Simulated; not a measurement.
## 1T-SbSeBr bilayer, AA: dipole of the cell against applied field, fitted and tested on a withheld row

System: 1T-SbSeBr bilayer, AA, 2 Br, 2 Sb and 2 Se in the cell. Cell as run: a = 4.016, b = 4.016, c = 27.802 Å, angles 90.0, 90.0, 120.0°, 6 atoms. From the study “1T-SbSeBr bilayer (AA) in a perpendicular field”.

Method: plane-wave DFT, PBE-D3(BJ), built-in PAW; response to a field along the normal, atoms held. The program's warnings: xc potential rough in thin density. Semilocal functionals give gaps that are too small, and excitons are not included. The field series itself is without spin-orbit coupling.

The table, with one value held back:

| applied field (V/Å) | dipole of the cell (e·Å) |
| --- | --- |
| -0.2 | -0.0928 |
| -0.1 | -0.0089 |
| 0 | 0.0748 |
| 0.1 | 0.1583 |
| 0.2 | 0.2417 |
| 0.35 | ? |

What dipole of the cell should the row at applied field = 0.35 V/Å hold? Fit a suitable law to the other rows.

**Law.** In a weak field the induced dipole is proportional to the field, so the points should lie on a straight line whose intercept is the permanent dipole. In symbols, p = c0 + c1 F, with dipole of the cell in e·Å.

**Fit.** Least squares on 5 rows: the means are -5.5511e-18 for F and 0.07462 for the value; the sums about the means are Sxx = 0.1 and Sxy = 0.08362. So c1 = Sxy/Sxx = 0.8362 and c0 = 0.07462 − c1 × (-5.5511e-18) = 0.07462.

| applied field (V/Å) | computed | fit | computed − fit |
| --- | --- | --- | --- |
| -0.2 | -0.0928 | -0.09262 | -0.00018 |
| -0.1 | -0.0089 | -0.00900 | 0.00010 |
| 0 | 0.0748 | 0.07462 | 0.00018 |
| 0.1 | 0.1583 | 0.15824 | 0.00006 |
| 0.2 | 0.2417 | 0.24186 | -0.00016 |

The slope, 0.836 e Å²/V, is the response of the cell; times 14.40 eV Å it is a polarisability volume α of 12 Å³. Over the cell's area of 13.97 Å², 4πα/A = 10.8 Å, which in a slab model is d (1 − 1/ε).

**Prediction.** At applied field = 0.35 V/Å the law predicts 0.36729 e·Å. The computed value is 0.3665 e·Å, 0.00079 below the prediction (0.2 % of it). The row lies beyond the fitted rows, so this is an extrapolation. The miss is 5.5 times the rms residual of the fit, 0.00014.

Measured cost of this study's runs, whether or not they are used above (PBE-D3(BJ), SbSeBr, 6 atoms, k-mesh 12×12×1, cutoff 420 eV), all on 4 threads of Intel Xeon 6975P-C (Granite Rapids), shared host:

| run | runs | wall time |
| --- | --- | --- |
| SCF, bands and DOS | 2 | 16 s each |
| SCF and bands | 4 | 9.3 to 9.9 s each |

[Hosts, paths, dates, database ids (printed as entryN), source tags and the programs' standing remarks are cut or masked in the printed files.]

[Maps of the electrostatic potential energy from the program leave out the sawtooth potential of an applied field or a dipole correction, so their vacuum need not be flat; planar profiles and work functions include it.]
